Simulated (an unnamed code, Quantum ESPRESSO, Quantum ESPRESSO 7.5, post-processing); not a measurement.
# V(100), 5 layers, one monolayer of Sn on bridge sites: vacuum level and surface dipole

How much energy does it take to lift an electron out of V(100), 5 layers, one monolayer of Sn on bridge sites, and how far do the settings matter?

Main program and level: Quantum ESPRESSO 7.5; plane-wave DFT, PBE, GBRV ultrasoft pseudopotentials (geometry and cross-check by the unnamed code with PAW datasets; geometry under PBE).

## (1) The starting structure

The cell holds 6 atoms: 5 V and 1 Sn. Cell: a = 3.020 Å, b = 3.020 Å, c = 25.040 Å, α = 90.0°, β = 90.0°, γ = 90.0°. It derives from V. Vacuum lies along c.

This run has no spin polarisation, although V can carry a moment. A spin-polarised state was not tried and may lie lower.

## (2) Relaxation with the unnamed code

The geometry comes first, from a plane-wave PAW code, so that the later runs on this slab share one structure.

input.yaml reads:

```yaml
crystal:
  lattice:
    - [3.02, 0.0, 0.0]
    - [0.0, 3.02, 0.0]
    - [0.0, 0.0, 25.04]
  atoms:
    - { symbol: V, position: [0.0, 0.0, 0.3314696486] }
    - { symbol: V, position: [0.5, 0.5, 0.3917731629] }
    - { symbol: V, position: [0.0, 0.0, 0.4520766773] }
    - { symbol: V, position: [0.5, 0.5, 0.5123801917] }
    - { symbol: V, position: [0.0, 0.0, 0.5726837061] }
    - { symbol: Sn, position: [0.5, 0.0, 0.6724944046] }
kpoints:
  mp_grid: { grid: [8, 8, 1] }
hamiltonian:
  xc: pbe
scf:
  occupations: { method: fermi_dirac, width: 0.1 }
  convergence: { dr2_threshold: 1.0e-08 }
efield:
  axis: 3
  dipole_correction: true
  ramp_position: 0.97
  ramp_width: 0.04
relax:
  f_tol: 0.01
  constraints: [{ sites: [0, 1, 2] }]
output:
  write_potential: true
  write_density: true
  volumetric_format: npy
```

On the command line:

```console
> dft run input.yaml --threads 4 --pin off --max-ram 8192MiB --backend cpu --events-out ev --progress --plain --runs-dir out
```

Planned after this: SCF with pw.x; potential by pp.x; macroscopic average; valence density; projections on atomic orbitals; SCF with pw.x: open boundaries by the effective screening medium; ground state: vdW-DF-cx, GBRV ultrasoft; ground state: revPBE, GBRV ultrasoft; SCF with pw.x: PBEsol, PseudoDojo norm-conserving; ground state: no dipole correction; electrostatic potential; all levels side by side; SCF with pw.x, with smearing = mp and degauss = 0.01; the arithmetic. Settings of the main run: tefield on, dipfield on, cutoff 40 Ry, smearing, Marzari-Vanderbilt smearing, smearing width 0.02 Ry, edir 3, emaxpos 0.97, eopreg 0.04, eamp 0 Hartree a.u., SCF threshold 1.00e-7 Ry, gbrv-pbe-1.5 potentials, 8×8×1 k-mesh, mpi ranks 4, pools 4, omp threads 1.

**Question.** What will these runs give for the work function of the covered face, PBE, GBRV; and work function of the bare face, PBE, GBRV?

At the first level (PBE, GBRV ultrasoft) the work function comes to 4.45 eV on the upper face and 3.83 eV on the lower. The Sn layer ends 2.54 Å above the top metal plane and raises the work function by 0.62 eV against the bare face. This is the step −180.95 p/A = +0.62 eV of the slab's dipole p = -0.03106 e Å, which the dipole correction builds in. The bare face is held at bulk positions, so it is no relaxed clean surface.

| Quantity | Value |
| --- | --- |
| work function of the covered face, PBE, GBRV | 4.45 eV |
| work function of the bare face, PBE, GBRV | 3.83 eV |
| dipole along the normal | -0.0311 e·Å |
| covered face by the unnamed code | 4.45 eV |

Over the levels tried, the uncorrected run apart, the upper face spans 4.36 eV (QE revPBE GBRV ultrasoft, ESM bc1) to 4.61 eV (QE vdW-DF-cx GBRV ultrasoft, ESM bc1). Without a correction the vacuum potential slopes by 49 meV/Å, so no single vacuum level can be read. Quantum ESPRESSO and the unnamed code give 4.45 and 4.45 eV for the upper face, which agree. The unnamed code ran with Fermi-Dirac smearing of 0.1 eV against cold smearing of 0.02 Ry, which alone can move a level by some tens of meV. With 8×8 points and so few layers the values hold to some 0.05 to 0.1 eV. The slab is cut at a tabulated measured bulk lattice constant, given to two decimals. A full 1×1 monolayer may not be the stable structure at this coverage. The runs have no spin polarisation, although V can carry a moment.

Wall times in the study that this comes from, which may hold more runs than are used here (V5Sn, 6 atoms), on shared hosts:

| program | run | level | k-mesh | cutoff | hardware | runs | wall time |
| --- | --- | --- | --- | --- | --- | --- | --- |
| unnamed code | relaxation of atoms | PBE | 8×8×1 | 420 eV | 4 threads of Arm Neoverse V2 | 1 | 25 s |

Each time is that of one step. Some steps read the files of earlier runs, which need not all be listed here.

[Logs are printed without paths, hosts, clocks, repeated set-up lines and the standing remarks that a program may print on its own settings, such as how far it seeks lower states.]

[Hosts, paths, dates, database ids (printed as entryN), source tags and the programs' standing remarks are cut or masked in the printed files.]

[Maps of the electrostatic potential energy from the unnamed code leave out the sawtooth potential of an applied field or a dipole correction, so their vacuum need not be flat; planar profiles and work functions include it.]
